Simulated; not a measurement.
Entries from a set of simulations; values are calculated unless marked as measured.

```
! title: AgC (built on the sites of a database entry of LiC): the cell at rest
! method: DFT PBEsol, scalar-relativistic, plane waves, PAW
! program: unnamed code
! settings of one run: cutoff 420 eV, 8×8×8 k-mesh, fixed occupations
! cost: 4 runs, 14 s in all on 8 threads of Intel Xeon Platinum 8259CL at 2.50GHz (Skylake/Cascade Lake), shared host (the runs of this entry)
! notes: The structure was built from a prototype and need not be the compound’s stable phase. The starting cell was built on a prototype and not taken from a measurement, so the phase need not exist.
! space group after relaxation (within 0.01 Å): Immm
! lattice constant a: 3.538 Å
! lattice constant b: 4.862 Å
! lattice constant c: 6.273 Å
! volume per atom: 13.5 Å³
! gap on the k-mesh: 0.725 eV
CELL_PARAMETERS angstrom
-1.76883 2.43113 3.13671
1.76883 -2.43113 3.13671
1.76883 2.43113 -3.13671
ATOMIC_POSITIONS crystal
Ag 0.71882 0.21882 0.50000
Ag 0.28118 0.78118 0.50000
C 0.13197 0.00000 0.13197
C 0.86803 0.00000 0.86803
```

[Logs are printed without paths, hosts, clocks, repeated set-up lines and the standing remarks that a program may print on its own settings, such as how far it seeks lower states.]

[Hosts, paths, dates, database ids (printed as entryN), source tags and the programs' standing remarks are cut or masked in the printed files.]
